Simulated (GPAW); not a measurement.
**WGe2P4 monolayer: simulated STM images**

Wanted: filled- and empty-state images of WGe2P4 monolayer, with its work function.

Main program and level: GPAW 26.7.0; GPAW, PAW setups; layer in a repeated cell with vacuum, relaxation of atoms and in-plane cell, in the first sound run; inputs show where later runs differ.

## 1. Starting point

The cell holds 7 atoms: 4 P, 2 Ge and 1 W. Cell: a = 3.580 Å, b = 3.580 Å, c = 26.748 Å, α = 90.0°, β = 90.0°, γ = 120.0°. Vacuum lies along c.

## 2. Relaxation

The atoms are relaxed first, since the surface dipole, and with it the work function, follows the positions of the outer layers.

File run.py:

```python
import json
import numpy as np
from ase import Atoms
from ase.filters import FrechetCellFilter
from ase.optimize import BFGS
from gpaw import GPAW, PW

slab = Atoms(
    ['P', 'Ge', 'P', 'W', 'P', 'Ge', 'P'],
    positions=[
        [0.00000, 0.00000, 9.00000],
        [-0.00000, 2.06691, 9.75357],
        [-0.00000, 2.06691, 11.95357],
        [0.00000, 0.00000, 13.37411],
        [-0.00000, 2.06691, 14.79465],
        [-0.00000, 2.06691, 16.99465],
        [0.00000, 0.00000, 17.74822]],
    cell=[[3.58, 0.0, 0.0], [-1.79, 3.10037, 0.0], [0.0, 0.0, 26.7482]],
    pbc=[True, True, True])

slab.calc = GPAW(mode=PW(600), xc='PBE', kpts={'size': (9, 9, 1), 'gamma': True},
                 occupations={'name': 'fermi-dirac', 'width': 0.05}, nbands='200%',
                 convergence={'density': 1e-05}, maxiter=200,
                 symmetry={'tolerance': 1e-3}, txt='slab.txt')
result = {}
# The in-plane cell is free; stress needs a cell that repeats along all three vectors
path = []
opt = BFGS(FrechetCellFilter(slab, mask=[1, 1, 0, 0, 0, 1]), maxstep=0.2)
opt.attach(lambda: path.append((slab.get_potential_energy(), slab.positions.tolist(), slab.get_forces().tolist())))
result['relaxed'] = bool(opt.run(fmax=0.02, steps=45))
result['path'] = path
result['cell'] = slab.cell.tolist()
print('in-plane lattice', slab.cell.cellpar().round(4)[[0, 1, 5]])
energy = slab.get_potential_energy()
fermi = slab.calc.get_fermi_level()
v = slab.calc.get_electrostatic_potential().mean((0, 1)) - fermi
n = slab.calc.get_pseudo_density().mean((0, 1))
L = slab.cell[2, 2]
z = np.arange(len(v)) * L / len(v)
low, high = slab.positions[:, 2].min(), slab.positions[:, 2].max()
below, above = np.interp([low - 6.8, high + 6.8], z, v)
slopes = [np.interp(x, z, np.gradient(v, z)) for x in (low - 6.8, high + 6.8)]
eps = np.array([[slab.calc.get_eigenvalues(k, s) for k in range(len(slab.calc.get_ibz_k_points()))]
                for s in range(slab.calc.get_number_of_spins())]) - fermi
top, bottom = eps[eps < 0].max(), eps[eps > 0].min()
dipole = slab.get_dipole_moment()[2]
print(f'energy {energy:.4f} eV, Fermi level {fermi:.4f} eV, dipole {dipole:.5f} e A')
print(f'potential 6.8 A off the faces, from the Fermi level: lower {below:.4f} eV, upper {above:.4f} eV')
print(f'slope of the potential there: lower {slopes[0]:.5f}, upper {slopes[1]:.5f} eV/A')
print(f'nearest levels on the mesh: {top:.4f} and {bottom:.4f} eV')
print('magnetic moment', round(slab.get_magnetic_moment(), 3))
result.update(energy=energy, fermi=fermi, dipole=dipole, below=below, above=above, slopes=slopes, edges=[top, bottom],
              z=z.tolist(), v=v.tolist(), n=n.tolist(), positions=slab.positions.tolist(),
              forces=slab.get_forces(apply_constraint=False).tolist(), moments=slab.get_magnetic_moments().tolist())
json.dump(result, open('result.json', 'w'))
```

Launch:

```console
$ OMP_NUM_THREADS=1 OPENBLAS_NUM_THREADS=1 python run.py
```

Log:

```text
Step          Energy          fmax
BFGS:    0      -41.370311        3.381613
BFGS:    1      -41.887998        2.816365
BFGS:    2      -42.596328        0.827779
BFGS:    3      -42.630172        0.555286
BFGS:    4      -42.695829        0.678031
BFGS:    5      -42.785060        0.608125
BFGS:    6      -42.851359        0.598360
BFGS:    7      -42.880165        0.381703
BFGS:    8      -42.891554        0.339311
BFGS:    9      -42.897839        0.270614
BFGS:   10      -42.903661        0.245297
BFGS:   11      -42.910587        0.286170
BFGS:   12      -42.916297        0.190950
BFGS:   13      -42.918672        0.074676
BFGS:   14      -42.919017        0.012957
in-plane lattice [  3.5413   3.5413 120.    ]
energy -42.9190 eV, Fermi level 0.6256 eV, dipole 0.00214 e A
potential 6.8 A off the faces, from the Fermi level: lower 5.0383 eV, upper 5.0374 eV
slope of the potential there: lower 0.00019, upper 0.00034 eV/A
nearest levels on the mesh: -0.3428 and 0.2949 eV
magnetic moment 0.0
```

Elapsed: 25 min, on 1 thread of Arm Neoverse V2, shared host; peak memory 0.79 GiB.

This step gave:

- dipole along the normal: 0.002144 e·Å
- levels nearest the Fermi level on the mesh: -0.3428, 0.2949 eV from the Fermi level

The electrostatic potential energy of an electron (without an applied field's), less the Fermi level, planar mean oscillates, so the rows of the table below give means over windows of 1.67 Å about each position, cut where the curve ends. Its maxima inside the range that stand out by 2 % of the span (Å: eV): 9.0: -10.2, 10.9: 1.67, 12.5: -7.51, 14.2: -7.51, 15.9: 1.66, 17.7: -10.2. Its minima: 8.6: -13.9, 9.6: -15.0, 12.0: -12.6, 13.4: -19.1, 14.7: -12.6, 17.1: -15.0, 18.1: -13.9.

Electrostatic potential energy of an electron (without an applied field's), less the Fermi level, planar mean against z; means over each step:

| z (Å) | electrostatic potential energy of an electron (without an applied field's), less the Fermi level, planar mean (eV) |
| --- | --- |
| 0.83 | 5.04 |
| 2.50 | 5.04 |
| 4.17 | 5.04 |
| 5.84 | 5.00 |
| 7.51 | 0.553 |
| 9.18 | -12.3 |
| 10.86 | -1.56 |
| 12.52 | -11.6 |
| 14.20 | -11.8 |
| 15.86 | -1.55 |
| 17.54 | -12.3 |
| 19.20 | 0.265 |
| 20.88 | 4.99 |
| 22.55 | 5.04 |
| 24.21 | 5.04 |
| 25.88 | 5.04 |

The pseudo valence density, planar mean by z:

| z (Å) | pseudo valence density, planar mean (e/Å³) |
| --- | --- |
| 5.0 | 7.6e-5 |
| 5.5 | 3.2e-4 |
| 6.0 | 0.00135 |
| 6.5 | 0.00577 |
| 7.0 | 0.0247 |
| 7.5 | 0.0951 |
| 8.0 | 0.237 |
| 8.5 | 0.286 |
| 9.0 | 0.442 |
| 9.5 | 0.156 |
| 10.0 | 0.222 |
| 10.5 | 0.151 |
| 11.0 | 0.149 |
| 11.5 | 0.241 |
| 12.0 | 0.296 |
| 12.5 | 0.438 |
| 13.0 | 0.787 |
| 13.5 | 1.15 |
| 14.0 | 0.525 |
| 14.5 | 0.373 |
| 15.0 | 0.268 |
| 15.5 | 0.190 |
| 16.0 | 0.133 |
| 16.5 | 0.210 |
| 17.0 | 0.0977 |
| 17.5 | 0.387 |
| 18.0 | 0.366 |
| 18.5 | 0.269 |
| 19.0 | 0.164 |
| 19.5 | 0.0500 |
| 20.0 | 0.0121 |
| 20.5 | 0.00282 |
| 21.0 | 6.6e-4 |
| 21.5 | 1.6e-4 |
| 22.0 | 3.7e-5 |

The relaxation lowered the energy of the cell by 1.55 eV (energies extrapolated to zero smearing; the optimiser's log prints free energies). The largest force left on a free atom is 0.013 eV/Å.

## 3. The slab's potential

The work function is the vacuum plateau of the electrostatic potential less the Fermi level; a dipole layer lets the two faces have plateaus of their own.

This step: GPAW, PAW setups; slab in vacuum (GPAW 26.7.0).

The cell differs from the one that the last finished run ended in (c 26.748 → 27.706 Å).

File run.py:

```python
import json
import numpy as np
from ase import Atoms
from ase.dft.stm import STM
from gpaw import GPAW, PW

slab = Atoms(
    ['P', 'Ge', 'P', 'W', 'P', 'Ge', 'P'],
    positions=[
        [-0.00000, -0.00000, 9.00000],
        [-0.00000, 2.04455, 10.10614],
        [-0.00000, 2.04455, 12.46046],
        [-0.00000, 0.00000, 13.85283],
        [-0.00000, 2.04455, 15.24520],
        [-0.00000, 2.04455, 17.59952],
        [-0.00000, 0.00000, 18.70566]],
    cell=[[3.54127, 0.0, 0.0], [-1.77064, 3.06683, 0.0], [0.0, 0.0, 27.7057]],
    pbc=[True, True, False])

slab.calc = GPAW(mode=PW(400), xc='PBE', kpts={'size': (9, 9, 1), 'gamma': True},
                 occupations={'name': 'fermi-dirac', 'width': 0.05}, nbands='200%',
                 convergence={'density': 1e-05}, maxiter=200,
                 poissonsolver={'dipolelayer': 'xy'},
                 symmetry={'tolerance': 1e-3}, txt='slab.txt')
result = {}
energy = slab.get_potential_energy()
fermi = slab.calc.get_fermi_level()
v = slab.calc.get_electrostatic_potential().mean((0, 1)) - fermi
n = slab.calc.get_pseudo_density().mean((0, 1))
L = slab.cell[2, 2]
z = np.arange(len(v)) * L / len(v)
low, high = slab.positions[:, 2].min(), slab.positions[:, 2].max()
below, above = np.interp([low - 6.8, high + 6.8], z, v)
slopes = [np.interp(x, z, np.gradient(v, z)) for x in (low - 6.8, high + 6.8)]
eps = np.array([[slab.calc.get_eigenvalues(k, s) for k in range(len(slab.calc.get_ibz_k_points()))]
                for s in range(slab.calc.get_number_of_spins())]) - fermi
top, bottom = eps[eps < 0].max(), eps[eps > 0].min()
dipole = slab.get_dipole_moment()[2]
print(f'energy {energy:.4f} eV, Fermi level {fermi:.4f} eV, dipole {dipole:.5f} e A')
print(f'potential 6.8 A off the faces, from the Fermi level: lower {below:.4f} eV, upper {above:.4f} eV')
print(f'slope of the potential there: lower {slopes[0]:.5f}, upper {slopes[1]:.5f} eV/A')
print(f'nearest levels on the mesh: {top:.4f} and {bottom:.4f} eV')
print('magnetic moment', round(slab.get_magnetic_moment(), 3))
result.update(energy=energy, fermi=fermi, dipole=dipole, below=below, above=above, slopes=slopes, edges=[top, bottom],
              z=z.tolist(), v=v.tolist(), n=n.tolist(), positions=slab.positions.tolist(),
              forces=slab.get_forces(apply_constraint=False).tolist(), moments=slab.get_magnetic_moments().tolist())

# Images need the states of the whole zone, up to time reversal
slab.calc = slab.calc.fixed_density(symmetry={'point_group': False}, txt='states.txt', nbands='260%',
                                    convergence={'bands': 'CBM+0.8'})
stm = STM(slab)
result['stm'] = []
for bias in [-0.5, 0.5]:
    height = high + 3.0
    current = stm.get_averaged_current(bias, height)
    x, y, h = stm.scan(bias, current)
    i, f = divmod(height / L * stm.ldos.shape[2], 1)
    I = abs((1 - f) * stm.ldos[:, :, int(i)] + f * stm.ldos[:, :, int(i) + 1])
    print(f'bias {bias} V: mean current at 3.0 A {current:.4e}, corrugation {np.ptp(h):.4f} A')
    result['stm'].append(dict(bias=bias, current=current, h=(h - high).tolist(), I=I.tolist()))
json.dump(result, open('result.json', 'w'))
```

Log:

```text
energy -42.8951 eV, Fermi level 0.4301 eV, dipole 0.00094 e A
potential 6.8 A off the faces, from the Fermi level: lower 5.0308 eV, upper 5.0448 eV
slope of the potential there: lower -0.00010, upper 0.00010 eV/A
nearest levels on the mesh: -0.3427 and 0.2948 eV
magnetic moment 0.0
bias -0.5 V: mean current at 3.0 A 1.0522e-05, corrugation 0.2317 A
bias 0.5 V: mean current at 3.0 A 5.3704e-08, corrugation 22.0604 A
```

The job ended after 4.3 min (1 thread; peak memory 0.57 GiB).

This step gave:

```
dipole along the normal                    : 9.36e-4 e·Å
levels nearest the Fermi level on the mesh : -0.3427, 0.2948 eV from the Fermi level
upper work function                        : 5.045 eV
lower work function                        : 5.031 eV
corrugation -0.5                           : 0.2317 Å
upper ionisation energy                    : 5.388 eV
```

The electrostatic potential energy of an electron (without an applied field's), less the Fermi level, planar mean oscillates, so the rows of the table below give means over windows of 1.73 Å about each position, cut where the curve ends. Its maxima inside the range that stand out by 2 % of the span (Å: eV): 9.5: -10.2, 11.4: 1.66, 13.0: -7.59, 14.7: -7.59, 16.3: 1.66, 18.2: -10.2. Its minima: 9.1: -13.9, 10.1: -15.1, 12.4: -12.6, 13.9: -19.1, 15.3: -12.6, 17.6: -15.0, 18.6: -13.9.

Electrostatic potential energy of an electron (without an applied field's), less the Fermi level, planar mean against z; means over each step:

| z (Å) | electrostatic potential energy of an electron (without an applied field's), less the Fermi level, planar mean (eV) |
| --- | --- |
| 0.86 | 5.03 |
| 2.59 | 5.03 |
| 4.32 | 5.03 |
| 6.05 | 5.01 |
| 7.78 | 2.18 |
| 9.51 | -12.3 |
| 11.24 | -1.85 |
| 12.97 | -11.5 |
| 14.70 | -11.6 |
| 16.43 | -1.80 |
| 18.16 | -12.3 |
| 19.89 | 2.01 |
| 21.62 | 5.02 |
| 23.35 | 5.04 |
| 25.08 | 5.04 |
| 26.81 | 5.04 |

The pseudo valence density, planar mean oscillates, so the rows of the table below give means over windows of 1 Å about each position, cut where the curve ends. Its maxima inside the range that stand out by 2 % of the span (Å: e/Å³): 9.5: 0.450, 10.6: 0.237, 13.9: 1.24, 17.1: 0.236, 18.2: 0.450. Its minima: 10.2: 0.0690, 11.3: 0.132, 16.5: 0.132, 17.5: 0.0690.

Table of pseudo valence density, planar mean by z; means over each step:

| z (Å) | pseudo valence density, planar mean (e/Å³) |
| --- | --- |
| 5 | 2.8e-5 |
| 6 | 4.8e-4 |
| 7 | 0.00911 |
| 8 | 0.114 |
| 9 | 0.320 |
| 10 | 0.240 |
| 11 | 0.168 |
| 12 | 0.234 |
| 13 | 0.483 |
| 14 | 0.928 |
| 15 | 0.368 |
| 16 | 0.193 |
| 17 | 0.173 |
| 18 | 0.311 |
| 19 | 0.261 |
| 20 | 0.0605 |
| 21 | 0.00388 |
| 22 | 2.1e-4 |
| 23 | 1.2e-5 |

Tip height over the top atom over a1 and a2. Sample bias -0.5 V, constant current at the mean current 3.0 Å over the top atom.

Values in Å, 12 rows by 16 columns, each cell a mean:
```
3.12 3.11 3.09 3.06 3.02 2.98 2.95 2.93 2.93 2.95 2.99 3.03 3.07 3.09 3.11 3.12
3.10 3.08 3.05 3.02 2.98 2.95 2.93 2.92 2.93 2.96 3.00 3.04 3.07 3.09 3.10 3.11
3.05 3.03 3.00 2.96 2.93 2.91 2.90 2.91 2.93 2.96 3.00 3.03 3.05 3.07 3.07 3.07
3.01 2.98 2.96 2.93 2.91 2.90 2.90 2.91 2.93 2.96 2.99 3.01 3.03 3.04 3.04 3.03
2.95 2.94 2.92 2.91 2.90 2.90 2.91 2.92 2.93 2.94 2.96 2.98 2.98 2.98 2.98 2.97
2.93 2.93 2.93 2.92 2.92 2.92 2.93 2.93 2.93 2.93 2.94 2.94 2.95 2.95 2.94 2.94
2.95 2.96 2.96 2.97 2.97 2.96 2.95 2.94 2.93 2.93 2.92 2.92 2.92 2.92 2.93 2.94
2.99 3.00 3.01 3.01 3.01 2.99 2.98 2.96 2.93 2.92 2.91 2.91 2.92 2.93 2.95 2.97
3.05 3.06 3.06 3.06 3.04 3.02 3.00 2.97 2.94 2.92 2.91 2.92 2.94 2.96 3.00 3.02
3.09 3.09 3.09 3.08 3.06 3.04 3.00 2.97 2.93 2.92 2.92 2.94 2.97 3.01 3.04 3.07
3.12 3.12 3.11 3.09 3.07 3.03 2.99 2.96 2.93 2.93 2.95 2.98 3.02 3.05 3.08 3.10
3.12 3.12 3.11 3.08 3.05 3.01 2.97 2.94 2.93 2.94 2.97 3.01 3.05 3.08 3.10 3.12
```
Columns: a1 from 0 to 0.944; rows upwards: a2 from 0 to 0.944.

Local density of states summed over the bias window over a1 and a2. Sample bias -0.5 V, constant height 3.0 Å over the top atom.

Ten even steps from '_' (0.85 × 1e-5 arbitrary) to '@' (1.46 × 1e-5 arbitrary):
```
@@@@%%**++--::........::--++**%%@@@@
%%%%**++==::....__....::==++**%%%%@@
##**++==::....____....::==++**##%%%%
**++==::::..______..::::==++********
==--::....________....::--==++++++++
--::....__________....::----======--
::....____________....::::::----::::
....______________......::::::::::..
....................................
........::............__________....
::::::::::::::::....____________....
----======----::::..__________..::::
==++++++++==--::::..________..::::--
**********++==--::..______..::--==++
##%%%%##**++==--::..____..::--==++**
%%@@%%%%**++==::::......::::==++**%%
@@@@@@%%**++--::........::--++**%%@@
@@@@%%##**==--::......::--==**##%%@@
```
Columns: a1 from 0 to 0.944; rows upwards: a2 from 0 to 0.944.

The layer is gapped, so the Fermi level lies somewhere inside the gap, set by smearing and numerics, and these work functions are no property of the material; the band edges below the vacuum level are. The potential is flat to 9.5e-5 eV/Å where it is read, so the vacuum is wide enough. At 0.5 V the search found no usable constant-current contour near the set height, so the printed corrugation is no image; it is left out.

## 4. A changed run

One more run, with changed settings.

Changes to run.py since step 3:

```diff
@@ -3,3 +3,2 @@
 from ase import Atoms
-from ase.dft.stm import STM
 from gpaw import GPAW, PW
@@ -19,5 +18,5 @@
 
-slab.calc = GPAW(mode=PW(400), xc='PBE', kpts={'size': (9, 9, 1), 'gamma': True},
+slab.calc = GPAW(mode=PW(140), xc='PBE', kpts={'size': (9, 9, 1), 'gamma': True},
                  occupations={'name': 'fermi-dirac', 'width': 0.05}, nbands='200%',
-                 convergence={'density': 1e-05}, maxiter=200,
+                 convergence={'density': 1e-05}, maxiter=100,
                  poissonsolver={'dipolelayer': 'xy'},
@@ -46,16 +45,2 @@
               forces=slab.get_forces(apply_constraint=False).tolist(), moments=slab.get_magnetic_moments().tolist())
-
-# Images need the states of the whole zone, up to time reversal
-slab.calc = slab.calc.fixed_density(symmetry={'point_group': False}, txt='states.txt', nbands='260%',
-                                    convergence={'bands': 'CBM+0.8'})
-stm = STM(slab)
-result['stm'] = []
-for bias in [-0.5, 0.5]:
-    height = high + 3.0
-    current = stm.get_averaged_current(bias, height)
-    x, y, h = stm.scan(bias, current)
-    i, f = divmod(height / L * stm.ldos.shape[2], 1)
-    I = abs((1 - f) * stm.ldos[:, :, int(i)] + f * stm.ldos[:, :, int(i) + 1])
-    print(f'bias {bias} V: mean current at 3.0 A {current:.4e}, corrugation {np.ptp(h):.4f} A')
-    result['stm'].append(dict(bias=bias, current=current, h=(h - high).tolist(), I=I.tolist()))
 json.dump(result, open('result.json', 'w'))
```

Log:

```text
energy -40.8117 eV, Fermi level 0.4753 eV, dipole 0.00093 e A
potential 6.8 A off the faces, from the Fermi level: lower 5.0218 eV, upper 5.0359 eV
slope of the potential there: lower -0.00113, upper 0.00112 eV/A
nearest levels on the mesh: -0.3556 and 0.3072 eV
magnetic moment 0.0
```

Run time: 13 s. Hardware: 1 thread; peak memory 0.16 GiB.

The run finished. A setting was moved off its sound value on purpose, so it serves as a test and not as the result.

The fault put into the input: a cutoff far too low (ecut = 140).

The two runs compared:

| quantity | this run | sound run | difference |
| --- | --- | --- | --- |
| upper work function (eV) | 5.0359 | 5.0448 | -0.00895 |
| lower work function (eV) | 5.0218 | 5.0308 | -0.00900 |
| upper ionisation energy (eV) | 5.3915 | 5.3875 | 0.00395 |

## 5. What came out

| Property | Result |
| --- | --- |
| work function, upper and lower face (Fermi level placed in the gap by the smearing) | 5.045 and 5.031 eV |
| ionisation energy from the upper face (highest filled level on the mesh) | 5.39 eV |
| electron affinity from the upper face (lowest empty Kohn-Sham level on the mesh) | 4.75 eV |
| dipole along the normal | 9.4e-4 e Å, near the numerical noise |
| corrugation at -0.5 V | 0.232 Å |

What this shows: At -0.5 V the tip height varies by 0.23 Å over the cell. Negative sample bias images filled states, positive bias empty ones. The levels nearest the Fermi level on the mesh lie 0.638 eV apart, so the slab is gapped there: the smearing puts the Fermi level inside the gap, and from either face the ionisation energy is the work function plus 0.34 eV. Both are Kohn-Sham levels on the mesh, and semilocal gaps are too small, so the affinity tends to come out too large and the ionisation energy too small. The images are of Tersoff-Hamann type: an s-wave tip, no tip-sample forces, heights closer than in a microscope. With elements this heavy, spin-orbit coupling can move band edges by tenths of an eV. Biases count from a Fermi level whose place in the gap is arbitrary, so only their reach past the band edges has a meaning. The small printed dipole stands for a step of -16 meV from the lower to the upper face, and the probes find 14 meV; values this small are near the numerical noise of both. The layer's cell and atoms come from the relaxation; spin-orbit coupling and temperature are left out.

[Logs are printed without paths, hosts, clocks, repeated set-up lines and the standing remarks that a program may print on its own settings, such as how far it seeks lower states.]

[Hosts, paths, dates, database ids (printed as entryN), source tags and the programs' standing remarks are cut or masked in the printed files.]
